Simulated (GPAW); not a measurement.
# Se K ELNES/XANES of zinc-blende (ZnSe)₁₋ₓ(BeSe)ₓ at x = 0.25 from DFT, part 3 of 3

What does the Se K edge look like in zinc-blende (ZnSe)₁₋ₓ(BeSe)ₓ at x = 0.25?

GPAW 26.7.0; X-ray absorption from dipole matrix elements to empty bands, plane-wave PAW LDA.

So far. Step 5 (Spectrum with XCH, Se atom 4): Main maxima below 27 eV (height): 4.6 eV (1.53) and 15.2 eV (0.88). A K edge sees empty p states on the absorber. Step 5 (Spectrum with XCH, Se atom 4): The energy difference (zero at 12673 eV) isn't read as a photon energy: for so heavy an absorber the terms left out (the hole's spin, the functional's error) amount to tens of eV or more.

## Step 7: Spectrum with XCH, Zn atom 11

The holes are 7.8 Å apart. The excited electron is kept in the cell, where it fills the lowest empty states and screens the hole. After the field has converged, empty bands are computed with the density fixed and the dipole matrix elements are summed.

The absorber has 2 Se at 2.40 Å and 2 Se at 2.43 Å (tetrahedral).

xas.py reads:

```python
import numpy as np
from ase import Atoms
from ase.parallel import parprint, paropen
from gpaw import GPAW, PW, FermiDirac, Mixer, MixerDif, setup_paths
from gpaw.test import gen
setup_paths.insert(0, '.')
gen('Zn', name='fch1s', xcname='LDA', corehole=(1, 0, 1), write_xml=True)
from gpaw.mpi import world
world.barrier()

atoms = Atoms('ZnSeBeSeBeSeZnSeZnSeZnSeZnSeZnSe',
    cell=[[0, 5.53575, 5.53575],
     [5.53575, 0, 5.53575],
     [5.53575, 5.53575, 0]],
    scaled_positions=[[0.001302, 0.9986091, 0.9993683],
     [0.1139628, 0.1350586, 0.1358504],
     [0.0001195, 0.0008307, 0.5003856],
     [0.1195807, 0.1194399, 0.6185798],
     [0.998871, 0.4996248, 0.000958],
     [0.1184631, 0.6179547, 0.1192316],
     [0.0000563, 0.5007953, 0.5002863],
     [0.1138996, 0.6361814, 0.6358413],
     [0.4988609, 0.0015087, 0.000171],
     [0.6246628, 0.1259381, 0.1263807],
     [0.4997493, 0.0003874, 0.501794],
     [0.6436332, 0.1191458, 0.619203],
     [0.4984323, 0.5013943, 0.0009428],
     [0.6426916, 0.62008, 0.1178984],
     [0.4987912, 0.5000636, 0.4986612],
     [0.6235399, 0.6250961, 0.6253493]],
    pbc=True)
atoms.calc = calc = GPAW(legacy_gpaw=True, mode=PW(400, force_complex_dtype=True), xc='LDA', setups={10: 'fch1s'},
    kpts={'size': (3, 3, 3), 'gamma': True}, occupations=FermiDirac(0.04),
    charge=-1, mixer=Mixer(0.1, 5, 50), maxiter=150,
    convergence={'density': 0.0001, 'eigenstates': 1e-6}, txt='scf.txt')
energy = atoms.get_potential_energy() + calc.get_reference_energy()
ef = calc.get_fermi_level()
out = dict(energy=energy, fermi=ef, forces=atoms.get_forces().tolist())
parprint(f'all-electron energy {energy:.4f} eV, Fermi level {ef:.4f} eV')
ev = np.array([[calc.get_eigenvalues(k, s) for k in range(len(calc.get_ibz_k_points()))] for s in range(calc.get_number_of_spins())])
out['homo'], out['lumo'], out['counts'] = ev[ev < ef].max(), ev[ev > ef].min(), sorted(set((ev < ef).sum((0, 2)).tolist()))
out['filled'] = (ev[:, 0] < ef).sum(1).tolist()

from ase.units import Ha
from gpaw.xas import dipole_matrix_elements
nb = int(calc.get_number_of_electrons() / 2) + 174
top, nb = nb, nb + 8 + nb // 12
nscf = calc.fixed_density(kpts={'size': (4, 4, 4), 'gamma': True}, nbands=nb,
    convergence={'bands': top, 'eigenstates': 5e-3}, maxiter=60, txt='nscf.txt')
cell = atoms.cell.array
ops = [cell.T @ U.T @ np.linalg.inv(cell.T) for U in nscf.wfs.kd.symmetry.op_scc]
filled = [62]  # bands filled in the ground state, by spin
E = np.arange(-6, 30, 0.1)
fwhm = np.interp(E, [4, 25], [1.67, 3.5])
Y, X, zero, highest = 0, 0, 1e9, 1e9
for spin in range(nscf.get_number_of_spins()):
    wfs = nscf.wfs
    mine = wfs.bd.get_slice()  # this rank's bands
    A = dipole_matrix_elements(wfs.setups[10])
    eps = np.zeros((wfs.kd.nibzkpts, nb))
    d = np.zeros((3, A.shape[1], wfs.kd.nibzkpts, nb), complex)
    for kpt in wfs.kpt_u:
        if kpt.s == spin and 10 in kpt.P_ani:
            eps[kpt.k, mine] = kpt.eps_n * Ha
            d[:, :, kpt.k, mine] = (kpt.weight * wfs.nspins / 2) ** 0.5 * np.inner(A, kpt.P_ani[10])
    world.sum(eps)
    world.sum(d)
    T = np.einsum('amkn,bmkn->abkn', d, d.conj()).real
    T = sum(np.einsum('ai,ijkn,bj->abkn', R, T, R) for R in ops) / len(ops)
    empty = np.ones_like(eps, bool) & (np.arange(nb) >= filled[spin])
    zero, highest = min(zero, eps[empty].min()), min(highest, eps[:, top - 1].min())
    lines = [(eps, T, empty)] if spin == 0 else lines + [(eps, T, empty)]
for eps, T, empty in lines:
    f = np.einsum('aakn->akn', T).reshape(3, -1)
    x = eps.ravel() - zero
    w = np.interp(x, E, fwhm) / 2.35482
    g = np.exp(-0.5 * ((E[:, None] - x) / w) ** 2) / (w * (2 * np.pi) ** 0.5)
    Y = Y + (f * empty.ravel()) @ g.T
    X = X + (f * ~empty.ravel()) @ g.T
out.update(E=E.round(2).tolist(), xas=Y.tolist(), xes=X.tolist(), zero=zero, valid=highest - zero, nk=len(eps), nb=nb)
for i in range(0, len(E), 10):
    parprint(f'{E[i]:7.2f}', *(f'{v:10.3e}' for v in Y[:, i]))
import json
with paropen('out.json', 'w') as f:
    json.dump(out, f)
```

The run is started by

```bash
$ OMP_NUM_THREADS=1 mpirun -n 4 gpaw python xas.py
```

Numbers of over 12 decimals in the logs are rounded to 6 here.

The log of the run:

```text
Input parameters:
  charge: -1
  convergence: {density: 0.0001,
                eigenstates: 1e-06}
  kpts: {gamma: True,
         size: (3, 3, 3)}
  maxiter: 150
  mixer: {backend: pulay,
          beta: 0.1,
          method: separate,
          nmaxold: 5,
          weight: 50}
  mode: {ecut: 400.0,
         force_complex_dtype: True,
         name: pw}
  occupations: {fixmagmom: False,
[...]
*d    :    -0.035193
--------------------------------

Diagonalizing with gridspacing h=0.050

state   all-electron     PAW
-------------------------------
4s:      -0.603317    -0.603615
4p:      -0.343743    -0.343956
3d:      -1.035193    -1.035651
*f:                   -0.018332
-------------------------------
all-electron energy -812041.7981 eV, Fermi level 6.4700 eV
[...]
28.00  1.505e-07  1.544e-07  1.543e-07
  29.00  1.534e-07  1.526e-07  1.526e-07
[key lines of the parts left out:]
Converged after 15 iterations.
Dipole moment: (-30.428360, -32.871992, -32.802742) |e|*Ang
Free energy:    -70.300961
Fermi level: 6.47000
```

The job ended after 13 min (4 MPI ranks of Arm Neoverse N1, shared host; peak memory 0.77 GiB; 50 min of CPU time).

The Zn K spectrum, Zn atom 11, excited-electron core hole (neutral cell) (energy from the bottom of the conduction band, which holds the excited electron; intensity scaled to a mean of 1 over the first 20 eV):

```
E (eV)  isotropic  ε ∥ x  ε ∥ y
  -2.0       0.00   0.00   0.00
  -1.4       0.00   0.00   0.00
  -0.8       0.00   0.00   0.00
  -0.2       0.02   0.03   0.02
   0.4       0.09   0.12   0.08
   1.0       0.26   0.33   0.23
   1.6       0.52   0.63   0.47
   2.2       0.81   0.93   0.76
   2.8       1.06   1.16   1.01
   3.4       1.30   1.38   1.26
   4.0       1.63   1.64   1.63
   4.6       1.89   1.81   1.93
   5.2       1.84   1.74   1.89
   5.8       1.50   1.47   1.52
   6.4       1.14   1.15   1.14
   7.0       0.97   0.97   0.96
   7.6       0.96   0.93   0.97
   8.2       0.99   0.92   1.01
   8.8       0.97   0.90   1.00
   9.4       0.92   0.85   0.95
  10.0       0.88   0.82   0.90
  10.6       0.89   0.85   0.92
  11.2       1.01   0.97   1.03
  11.8       1.17   1.15   1.18
  12.4       1.30   1.30   1.29
  13.0       1.31   1.34   1.30
  13.6       1.22   1.26   1.20
  14.2       1.09   1.13   1.07
  14.8       0.97   1.01   0.95
  15.4       0.86   0.90   0.84
  16.0       0.78   0.81   0.76
  16.6       0.73   0.75   0.72
  17.2       0.73   0.74   0.72
  17.8       0.77   0.78   0.77
  18.4       0.82   0.82   0.82
  19.0       0.83   0.84   0.83
  19.6       0.80   0.81   0.80
  20.2       0.76   0.77   0.75
  20.8       0.72   0.73   0.72
  21.4       0.73   0.73   0.72
  22.0       0.76   0.75   0.76
  22.6       0.79   0.78   0.80
  23.2       0.82   0.81   0.83
  23.8       0.84   0.82   0.84
  24.4       0.84   0.83   0.85
  25.0       0.84   0.82   0.85
  25.6       0.84   0.82   0.85
  26.2       0.86   0.83   0.87
  26.8       0.87   0.84   0.89
  27.4       0.89   0.86   0.90
  28.0       0.89   0.88   0.90
```

Main maxima below 27 eV (height): 4.8 eV (1.91), 12.8 eV (1.32) and 18.8 eV (0.83). 

The total-energy difference is 9673.31 eV. One term is added: -30.82 eV, since the hole is spin-paired here and a spin-polarised one costs that much less in the free atom (computed apart). The photon energy is then 9642.49 eV. The tabulated edge of the element is 9659 eV. The functional leaves an error in such absolute values: in the free atom LDA prices this hole 19.1 eV below PBE (computed apart), and PBE is itself good to a few eV.

## Step 8: What came out

```json
{
 "absorber and edge": "Se K, atom 4 of the ground-state input (counted from 1)",
 "surroundings": "1 Be at 2.28 Å and 3 Zn at 2.43 Å (distorted tetrahedral)",
 "highest intensity below 24 eV": "4.6 eV above the zero, height 1.53"
}
```

In words: The Se K edge of atom 4, with 1 Be at 2.28 Å and 3 Zn at 2.43 Å (distorted tetrahedral), has its highest intensity of the first 24 eV at 4.6 eV above the zero, 1.5 times the mean level of the first 20 eV (Gaussian full width 2.33 eV up to 4 eV, rising linearly to 3.5 eV at 25 eV). The script folds with a Gaussian, whereas the core hole's own line is a Lorentzian, so the onset is too steep and the first peak too high. Lifetime broadening is put in by hand, and intensities beyond about 20 eV depend on it and on the partial waves.

[Banner, clock and machine lines of the logs are left out without a mark of their own.]

[Logs are printed without paths, hosts, clocks, repeated set-up lines and the standing remarks that a program may print on its own settings, such as how far it seeks lower states.]

[Hosts, paths, dates, database ids (printed as entryN), source tags and the programs' standing remarks are cut or masked in the printed files.]

[Lists of maxima count a maximum above −3 eV only where it reaches 4 % of the highest in the window and stands out from its surroundings by 2 % of it (1.5 % where it reaches 55 %); shoulders and weaker maxima are passed over, and of the rest the first, up to two pre-edge ones and the few strongest are named.]
